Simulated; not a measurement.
# 2H-CrTe2 monolayer in a perpendicular field, part 2 of 2

Wanted: the out-of-plane response of the 2H-CrTe2 monolayer. A positive field points along +c.

Plane-wave DFT, PBE-D3(BJ), built-in PAW.

So far. Step 2 (Relaxation): The lattice constant a goes from 3.690 to 3.487 Å.

## 3. Single point, field 0

A sawtooth potential applies the field, turning back in the middle of the vacuum. With the dipole correction the typed value is the field outside the slab. The induced dipole is small, so the SCF threshold is tight.

The cell differs from the one that the last finished run ended in (c 37.355 → 21.426 Å).

input.yaml reads:

```yaml
crystal:
  lattice:
    - [3.4871262953, 0.0, 0.0]
    - [-1.7435631477, 3.019939958, 0.0]
    - [0.0, 0.0, 21.4258177755]
  atoms:
    - { symbol: Te, position: [0.3333333333, 0.6666666667, 0.4200539785] }
    - { symbol: Cr, position: [0.0, 0.0, 0.5] }
    - { symbol: Te, position: [0.3333333333, 0.6666666667, 0.5799460215] }
kpoints:
  mp_grid: { grid: [18, 18, 1] }
  band_path:
    path: [[0, 0, 0], [0.5, 0, 0], [0.33333333, 0.33333333, 0], [0, 0, 0]]
    npoints: 16
hamiltonian:
  xc: pbe
  dispersion: d3bj
scf:
  occupations: { method: fermi_dirac, width: 0.02585 }
  convergence: { dr2_threshold: 1.0e-10 }
efield:
  axis: 3
  dipole_correction: true
  ramp_position: 0.97
  ramp_width: 0.06
  amplitude: 0
output:
  dos: { projected: true, e_range: [-6, 5] }
  write_potential: true
  write_density: true
  volumetric_format: npy
  elf: true
```

On the command line:

```sh
$ dft run input.yaml --threads 2 --pin off --max-ram 3072MiB --backend cpu --events-out ev --progress --plain --runs-dir out
```

Numbers of over 12 decimals in the logs are rounded to 6 here.

Output:

```text
[...]
Crystal: 3 atoms, lattice volume = 225.633 Å³
Basis set: ecut = 420 eV, 4397 PW (Γ)
Bands: 28, of which v1, the nominal top of the filled ones, is band 23 counted from 1 (22 counted from 0)
Symmetry: 6 space group operations
k-points: 37 of 324 (time reversal used)
[...]
SCF iter   1: F=—  HF=-17339.115827 eV  |F-HF|=—  |Δ(HF+E_count)|=         —  Δρ=1.88e-3  dr2=4.03e-3  ethr=1.77e-3  p=-0.000 e·Å  D=-1.60e-14 V/Å  ΔV_dip=0.00 eV  dr2_dipole=8.04e-8  V_vac-E_F(+/−)=4.51/4.51 eV  ⟨swp⟩=10.4  Hψ=5436  notcnv=0
efield: sawtooth ramp at fractional position 0.9700 (set: `efield.ramp_position`, or a place that a band, a saddle search or an elastic batch's reference lends), width 0.0600; the density the first Hamiltonian is built on has a dipole p = -0.000 e·Å; the dipole correction subtracts the counter field D = -1.60e-14 V/Å, which shifts the + side's vacuum level by +0.00 eV against the − side's; the planar-averaged density in the ramp window peaks in size at 9.4e-6 e/Å³
[...]
SCF iter   2: F=—  HF=-17339.118006 eV  |F-HF|=—  |Δ(HF+E_count)|=   2.18e-3  Δρ=1.07e-3  dr2=1.82e-3  ethr=8.76e-6  p=0.000 e·Å  D=5.03e-5 V/Å  ΔV_dip=-0.00 eV  dr2_dipole=3.53e-7  V_vac-E_F(+/−)=4.55/4.55 eV  ⟨swp⟩=3.5  Hψ=2690  notcnv=0  defer=11
[...]
SCF iter  13: F=-17339.119575 eV  HF=-17339.119575 eV  |F-HF|=3.27e-11  |Δ(HF+E_count)|=  1.46e-11  Δρ=9.56e-8  dr2=3.62e-11  ethr=1.00e-12  p=0.000 e·Å  D=3.28e-8 V/Å  ΔV_dip=-0.00 eV  dr2_dipole=6.28e-14  V_vac-E_F(+/−)=4.55/4.55 eV  ⟨swp⟩=4.9  Hψ=2187  notcnv=0
[...]
SCF 1 converged in 13 iterations: F = -17339.119575 eV  dr2 = 3.62e-11
[...]
NSCF: frozen V_eff on 49 k-points
efield: sawtooth ramp at fractional position 0.9700 (kept from the solve that this one continues, or follows in the run), width 0.0600; the density the first Hamiltonian is built on has a dipole p = 0.000 e·Å; the dipole correction subtracts the counter field D = 3.28e-8 V/Å, which shifts the + side's vacuum level by -0.00 eV against the − side's; the planar-averaged density in the ramp window peaks in size at 2.2e-6 e/Å³
WARN: The output density's exchange-correlation potential varies sharply where the density is thin. Do not read a vacuum level from v_tot or v_xc, or from such a field of the output density. On a cell that repeats whose density bears no net charge and no dipole along the vacuum's axis use v_es (v_loc + v_h of the components); under efield.dipole_correction with no amplitude use v_es + v_field, which holds any externa [...]
SCF converged after 13 iterations
Free energy (F): -17339.119575 eV
[...]
Internal energy: -17339.119574 eV  (E = F + TS)
E sigma→0 (E₀):  -17339.119574 eV
Entropy (-TS):   -0.000001 eV (-0.000 meV/atom)
Fermi energy:    0.651255 eV
Dipole field:    D = -0.000000 V/Å  (p = -0.000000 e·Å, saw-weighted, corrected)
Work function:   Φ+ = 4.5489 eV   Φ− = 4.5489 eV
Levels:          The Fermi level and band energies are counted from a zero that moves with the ramp; work functions are not
[...]
--- Band table (eV; the first three rows and the last of 37) ---
  k-point 0: bands = [... 19 lower, -0.8298, -0.2486, -0.2486, 0.1273, 3.4527, 3.4527, 3.4558, 3.4558, ... 1 higher]
  k-point 1: bands = [... 19 lower, -0.8111, -0.2893, -0.2549, 0.1243, 3.1619, 3.1971, 3.3476, 3.4449, ... 1 higher]
  k-point 2: bands = [... 19 lower, -0.7563, -0.4039, -0.3037, 0.1077, 2.5514, 2.6413, 3.0639, 3.4230, ... 1 higher]
  k-point 36: bands = [... 19 lower, -2.8958, -2.4682, -0.8838, 0.3875, 0.9135, 1.6441, 1.8199, 3.3540, ... 1 higher]
```

The job ended after 17 s (2 threads of Intel Xeon Platinum 8375C at 2.90GHz (Ice Lake), shared host; peak memory 0.64 GiB; 33 s of CPU time).

This step gave:

```yaml
dipole_along_the_normal: -3.55e-7 e·Å
gap_along_the_path: 0.5260 eV
smallest_direct_gap_along_the_path: 0.5260 eV
ionisation_energy_upper_face: 4.813 eV
electron_affinity_upper_face: 4.287 eV
gap_the_smaller_of_path_and_mesh: 0.5260 eV
```

Running mean over a fixed 2.5 Å (it still follows the layers) of the planar mean; the ramp of the sawtooth is left out. The electron's electrostatic potential energy less the Fermi level by z:

| z (Å) | electron's electrostatic potential energy less the Fermi level (eV) |
| --- | --- |
| 2.98 | 4.55 |
| 3.42 | 4.55 |
| 3.87 | 4.55 |
| 4.17 | 4.55 |
| 4.61 | 4.55 |
| 5.06 | 4.54 |
| 5.51 | 4.53 |
| 5.95 | 4.48 |
| 6.25 | 4.39 |
| 6.70 | 4.01 |
| 7.14 | 2.85 |
| 7.59 | 1.60 |
| 8.03 | 0.699 |
| 8.48 | -0.798 |
| 8.78 | -1.82 |
| 9.22 | -3.38 |
| 9.67 | -4.48 |
| 10.12 | -5.17 |
| 10.56 | -5.92 |
| 10.86 | -5.92 |
| 11.31 | -5.17 |
| 11.75 | -4.48 |
| 12.20 | -3.38 |
| 12.65 | -1.82 |
| 12.94 | -0.798 |
| 13.39 | 0.699 |
| 13.84 | 1.60 |
| 14.28 | 2.85 |
| 14.73 | 4.01 |
| 15.18 | 4.39 |
| 15.47 | 4.48 |
| 15.92 | 4.53 |
| 16.37 | 4.54 |
| 16.81 | 4.55 |
| 17.26 | 4.55 |
| 17.56 | 4.55 |
| 18.00 | 4.55 |
| 18.45 | 4.55 |

The density of states has structure finer than the step of the table below, so its rows give means over 0.25 eV, whole bins alone (the curve runs from -6 to 2.24 eV). Peaks (eV: height): -4.400: 4.46, -3.410: 8.34, -1.510: 12.3, -0.650: 7.45, 0.590: 10.4, 0.640: 18.5, 1.220: 5.90.

Table of density of states by energy, zero at the Fermi level of the run, which the smearing sets inside the gap; means over each step:

| energy (eV) | density of states (states/eV a cell) |
| --- | --- |
| -5.75 | 0.685 |
| -5.50 | 0.820 |
| -5.25 | 1.23 |
| -5.00 | 1.92 |
| -4.75 | 2.25 |
| -4.50 | 2.84 |
| -4.25 | 1.77 |
| -4.00 | 1.17 |
| -3.75 | 2.07 |
| -3.50 | 4.16 |
| -3.25 | 1.84 |
| -3.00 | 1.87 |
| -2.75 | 1.65 |
| -2.50 | 2.07 |
| -2.25 | 2.74 |
| -2.00 | 3.03 |
| -1.75 | 2.03 |
| -1.50 | 6.30 |
| -1.25 | 4.74 |
| -1.00 | 2.66 |
| -0.75 | 3.20 |
| -0.50 | 4.16 |
| -0.25 | 0.513 |
| 0.00 | 0 |
| 0.25 | 0.490 |
| 0.50 | 4.29 |
| 0.75 | 6.29 |
| 1.00 | 2.82 |
| 1.25 | 4.10 |
| 1.50 | 2.44 |
| 1.75 | 1.60 |
| 2.00 | 1.21 |

Projected DOS per atom over height of the atomic layer and energy from the Fermi level. Layers: Te Cr Te from below.

Values in states/eV, 22 rows by 3 columns, each cell a mean:
```
0.40 0.52 0.40
0.46 0.73 0.46
0.78 1.85 0.78
0.47 1.86 0.47
0.52 4.53 0.52
0.01 0.38 0.01
0.02 0.27 0.02
0.40 3.46 0.40
0.47 1.37 0.47
1.43 2.27 1.43
1.01 1.53 1.01
0.83 1.34 0.83
0.65 0.89 0.65
0.56 0.50 0.56
0.75 0.45 0.75
1.33 0.70 1.33
0.56 0.24 0.56
0.91 0.48 0.91
0.93 0.40 0.93
0.71 0.35 0.71
0.35 0.17 0.35
0.18 0.09 0.18
```
Columns: height of the atomic layer (Å) from 9 to 12.4; rows upwards: energy from the Fermi level (eV) from -5.96 to 2.23.

The electronic bands at the labelled points (eV, zero at the Fermi level of the run, which the smearing sets inside the gap):

| point | band 20 | band 21 | band 22 | band 23 | band 24 | band 25 | band 26 | band 27 |
| --- | --- | --- | --- | --- | --- | --- | --- | --- |
| Γ | -1.48 | -0.90 | -0.90 | -0.52 | 2.80 | 2.80 | 2.80 | 2.80 |
| halfway | -1.52 | -1.44 | -1.15 | -0.76 | 0.80 | 1.33 | 1.45 | 2.68 |
| M | -2.05 | -1.54 | -0.92 | -0.73 | 0.49 | 0.64 | 2.34 | 2.59 |
| halfway | -2.68 | -2.56 | -1.52 | -0.43 | 0.43 | 0.84 | 1.45 | 2.51 |
| K | -3.55 | -3.12 | -1.53 | -0.26 | 0.26 | 0.99 | 1.17 | 2.70 |
| halfway | -2.22 | -1.65 | -1.13 | -0.64 | 0.70 | 0.90 | 1.15 | 2.32 |
| Γ | -1.48 | -0.90 | -0.90 | -0.52 | 2.80 | 2.80 | 2.80 | 2.80 |

Electrostatic potential energy in the ca plane at fractional y = 0.667, with atoms of Te within 0.2 Å of it. With pseudopotentials it is smooth inside the atoms' cores, unlike the true potential.

Values in eV, 5 rows by 16 columns, each cell a mean:
```
  5   5   5   5   5   5   3   1  -2  -2   1   3   5   5   5   5
  5   5   5   5   5   5  -1  -6  -1  -1  -6  -1   5   5   5   5
  5   5   5   5   5   4  -7   0  -5  -5   1  -7   4   5   5   5
  5   5   5   5   5   4  -4  11  -6  -7  12  -5   4   5   5   5
  5   5   5   5   5   4  -5 -11  -2  -2 -11  -5   4   5   5   5
```
Columns run along c (16.0 Å, from fractional 0.09 to 0.83 of the cell; values clipped at the 3rd and 97th percentile), rows up along a (3.5 Å). Atoms in or near the plane, at fractional coordinates: Te at (0.42, 0.33), Te at (0.58, 0.33).

ELF in the ca plane at fractional y = 0.667, with atoms of Te within 0.2 Å of it. It is the smooth field of the valence electrons, not physical close to the nuclei.

Ten even steps from '0' (0.00) to '9' (0.86), each cell a mean:
```
00000000000000001234443111244443210000000000
00000000000000000122332111123321000000000000
00000000000000124565664211356555431000000000
00000000000002478865566423665567885310000000
00000000000024799751135524542136998631000000
00000000000125899720014423530005899741000000
00000000000025899730024424531016899631000000
00000000000013689864356523654357997420000000
00000000000001246776666312566667753100000000
```
Columns run along c (16.0 Å, from fractional 0.09 to 0.83 of the cell), rows up along a (3.5 Å). Atoms in or near the plane, at fractional coordinates: Te at (0.42, 0.33), Te at (0.58, 0.33).

Valence density in the ca plane at fractional y = 0.667, with atoms of Te within 0.2 Å of it. It is the smooth field of the valence electrons, not physical close to the nuclei.

Ten steps, logarithmic in the rise over the least value, from '0' (0 e/Å³) to '9' (15 e/Å³), each cell a mean:
```
00000000000000000011111122111111000000000000
00000000000000000011111122111110000000000000
00000000000000000112222121222221000000000000
00000000000000001234432211233432100000000000
00000000000000001357753212247864210000000000
00000000000000012479974212369985210000000000
00000000000000002369973212358984210000000000
00000000000000001246643211235653210000000000
00000000000000000123322211223322100000000000
```
Columns run along c (16.0 Å, from fractional 0.09 to 0.83 of the cell), rows up along a (3.5 Å). Atoms in or near the plane, at fractional coordinates: Te at (0.42, 0.33), Te at (0.58, 0.33).

The gap is 0.53 eV, with the valence edge 4.81 eV and the conduction edge 4.29 eV under the upper vacuum level. Spin-orbit coupling, left out in this run, matters for the bands of elements this heavy.

## 4. Single point, field 0.1 V/Å

input.yaml: that of step 3 with these lines changed.

```diff
@@ -25,5 +25,4 @@
   ramp_width: 0.06
-  amplitude: 0
+  amplitude: 0.1
 output:
-  dos: { projected: true, e_range: [-6, 5] }
   write_potential: true
@@ -31,2 +30 @@
   volumetric_format: npy
-  elf: true
```

Output:

```text
[...]
Crystal: 3 atoms, lattice volume = 225.633 Å³
Basis set: ecut = 420 eV, 4397 PW (Γ)
Bands: 28, of which v1, the nominal top of the filled ones, is band 23 counted from 1 (22 counted from 0)
Symmetry: 6 space group operations
k-points: 37 of 324 (time reversal used)
[...]
k-point 0: bands = [... 19 lower, -0.8304, -0.2492, -0.2492, 0.1268, 3.4475, 3.4475, 3.4598, 3.4598, ... 1 higher]
  k-point 1: bands = [... 19 lower, -0.8117, -0.2899, -0.2556, 0.1238, 3.1598, 3.1978, 3.3467, 3.4446, ... 1 higher]
  k-point 2: bands = [... 19 lower, -0.7569, -0.4045, -0.3044, 0.1072, 2.5501, 2.6412, 3.0632, 3.4225, ... 1 higher]
  k-point 36: bands = [... 19 lower, -2.8963, -2.4688, -0.8843, 0.3869, 0.9129, 1.6435, 1.8193, 3.3533, ... 1 higher]
[key lines of the parts left out:]
SCF converged after 14 iterations
Free energy (F): -17339.121377 eV
Fermi energy:    0.650636 eV
Dipole field:    D = 0.028907 V/Å  (p = 0.036045 e·Å, saw-weighted, corrected)
```

Wall time 21 s (2 threads); peak memory 0.61 GiB; 40 s of CPU time.

The dipole is 0.0360 e·Å, and the gap 0.526 eV.

## 5. Single point, field -0.1 V/Å

input.yaml: that of step 4 with these lines changed.

```diff
@@ -25,3 +25,3 @@
   ramp_width: 0.06
-  amplitude: 0.1
+  amplitude: -0.1
 output:
```

Output:

```text
[...]
Crystal: 3 atoms, lattice volume = 225.633 Å³
Basis set: ecut = 420 eV, 4397 PW (Γ)
Bands: 28, of which v1, the nominal top of the filled ones, is band 23 counted from 1 (22 counted from 0)
Symmetry: 6 space group operations
k-points: 37 of 324 (time reversal used)
[...]
k-point 0: bands = [... 19 lower, -0.8304, -0.2492, -0.2492, 0.1268, 3.4475, 3.4475, 3.4598, 3.4598, ... 1 higher]
  k-point 1: bands = [... 19 lower, -0.8117, -0.2899, -0.2556, 0.1238, 3.1598, 3.1978, 3.3467, 3.4446, ... 1 higher]
  k-point 2: bands = [... 19 lower, -0.7569, -0.4045, -0.3044, 0.1072, 2.5501, 2.6412, 3.0632, 3.4225, ... 1 higher]
  k-point 36: bands = [... 19 lower, -2.8963, -2.4688, -0.8843, 0.3869, 0.9129, 1.6435, 1.8193, 3.3533, ... 1 higher]
[key lines of the parts left out:]
SCF converged after 15 iterations
Free energy (F): -17339.121377 eV
Fermi energy:    0.650638 eV
Dipole field:    D = -0.028906 V/Å  (p = -0.036044 e·Å, saw-weighted, corrected)
```

Run time: 19 s. Hardware: 2 threads; peak memory 0.62 GiB.

The dipole is -0.0360 e·Å, and the gap 0.526 eV.

## 6. Response, atoms held

This step: plane-wave DFT, PBE-D3(BJ), built-in PAW; response to a field along the normal, atoms held.

The dipoles give the slope, and the difference of two potentials shows where the field is screened.

Numbers from this step:

| Item | Value |
| --- | --- |
| equivalent conductor thickness p/(ε₀AE) | 6.194 Å |
| distance between the outer atoms | 3.426 Å |

Table of dipole of the cell by applied field:

| applied field (V/Å) | dipole of the cell (e·Å) |
| --- | --- |
| -0.1000 | -0.0360 |
| 0.0000 | -3.5e-7 |
| 0.1000 | 0.0360 |

Local field over the applied field, running mean. From the potentials at -0.1 and 0.1 V/Å; running mean over 2.5 Å. Local field over applied field against z:

| z (Å) | local field over applied field |
| --- | --- |
| 4.5 | 0.996 |
| 5.0 | 0.989 |
| 5.5 | 0.972 |
| 6.0 | 0.930 |
| 6.5 | 0.844 |
| 7.0 | 0.702 |
| 7.5 | 0.533 |
| 8.0 | 0.361 |
| 8.5 | 0.204 |
| 9.0 | 0.0947 |
| 9.5 | 0.0491 |
| 10.0 | 0.0350 |
| 10.5 | 0.0258 |
| 11.0 | 0.0267 |
| 11.5 | 0.0366 |
| 12.0 | 0.0528 |
| 12.5 | 0.106 |
| 13.0 | 0.226 |
| 13.5 | 0.386 |
| 14.0 | 0.559 |
| 14.5 | 0.726 |
| 15.0 | 0.860 |
| 15.5 | 0.939 |
| 16.0 | 0.975 |
| 16.5 | 0.991 |
| 17.0 | 0.997 |

Electrons, planar mean, per unit field. The induced electron density by z:

| z (Å) | induced electron density (e/Å³ per V/Å) |
| --- | --- |
| 4.02 | 6.1e-6 |
| 4.31 | 1.2e-5 |
| 4.76 | 3.0e-5 |
| 5.06 | 5.6e-5 |
| 5.51 | 1.4e-4 |
| 5.80 | 2.4e-4 |
| 6.25 | 5.5e-4 |
| 6.55 | 9.2e-4 |
| 6.84 | 0.00148 |
| 7.29 | 0.00268 |
| 7.59 | 0.00334 |
| 8.03 | 0.00275 |
| 8.33 | 0.00123 |
| 8.78 | 7.5e-4 |
| 9.08 | 5.9e-4 |
| 9.37 | 4.2e-4 |
| 9.82 | -1.6e-4 |
| 10.12 | -6.9e-4 |
| 10.56 | -1.7e-4 |
| 10.86 | 1.7e-4 |
| 11.31 | 6.9e-4 |
| 11.61 | 1.6e-4 |
| 12.05 | -4.2e-4 |
| 12.35 | -5.9e-4 |
| 12.65 | -7.5e-4 |
| 13.09 | -0.00123 |
| 13.39 | -0.00275 |
| 13.84 | -0.00334 |
| 14.14 | -0.00268 |
| 14.58 | -0.00148 |
| 14.88 | -9.2e-4 |
| 15.18 | -5.5e-4 |
| 15.62 | -2.4e-4 |
| 15.92 | -1.4e-4 |
| 16.37 | -5.6e-5 |
| 16.66 | -3.0e-5 |
| 17.11 | -1.2e-5 |
| 17.41 | -6.1e-6 |

The smaller of the gaps on the path and on the k-mesh, counted as 0 under 0.03 eV. The gap stays at 0.526 eV for applied field from -0.1 to 0.1 V/Å.

By hand: between -0.1 and 0.1 V/Å the dipole changes by 0.07209 e·Å, a slope of 0.3604 e·Å²/V. A perfect conductor of thickness t has p = ε₀AEt, so t = 180.95 × 0.3604 / 10.531 = 6.19 Å (e/ε₀ = 180.95 V·Å, A in Å²).

The induced dipole is that of a conductor 6.19 Å thick.

## 7. Summary of results

```json
{"gap without field": "0.526 eV", "ionisation energy, upper face": "4.81 eV", "electron affinity, upper face": "4.29 eV", "equivalent conductor thickness, atoms held": "6.19 Å"}
```

In words: The induced dipole equals that of a perfect conductor 6.19 Å thick, while the outer atoms lie 3.43 Å apart; an out-of-plane ε follows only once a thickness t is chosen, by 1 − 1/ε = 6.19 Å / t. The gap stays within 0.01 eV of 0.53 eV over the fields run, up to 0.1 V/Å in size. Semilocal functionals give gaps that are too small, and excitons are not included. The main runs have no spin polarisation; a magnetic state could lie lower and would change these results. Spin-orbit coupling is left out, which matters for the bands of elements this heavy.

[Logs are printed without paths, hosts, clocks, repeated set-up lines and the standing remarks that a program may print on its own settings, such as how far it seeks lower states.]

[Hosts, paths, dates, database ids (printed as entryN), source tags and the programs' standing remarks are cut or masked in the printed files.]

[Maps of the electrostatic potential energy from the program leave out the sawtooth potential of an applied field or a dipole correction, so their vacuum need not be flat; planar profiles and work functions include it.]

[The density of states shown here was stored with 400 of the rows of the run's finer table, so its peaks can read low, often by over a quarter, or be missed, and its means over a window can be off by a tenth or more.]
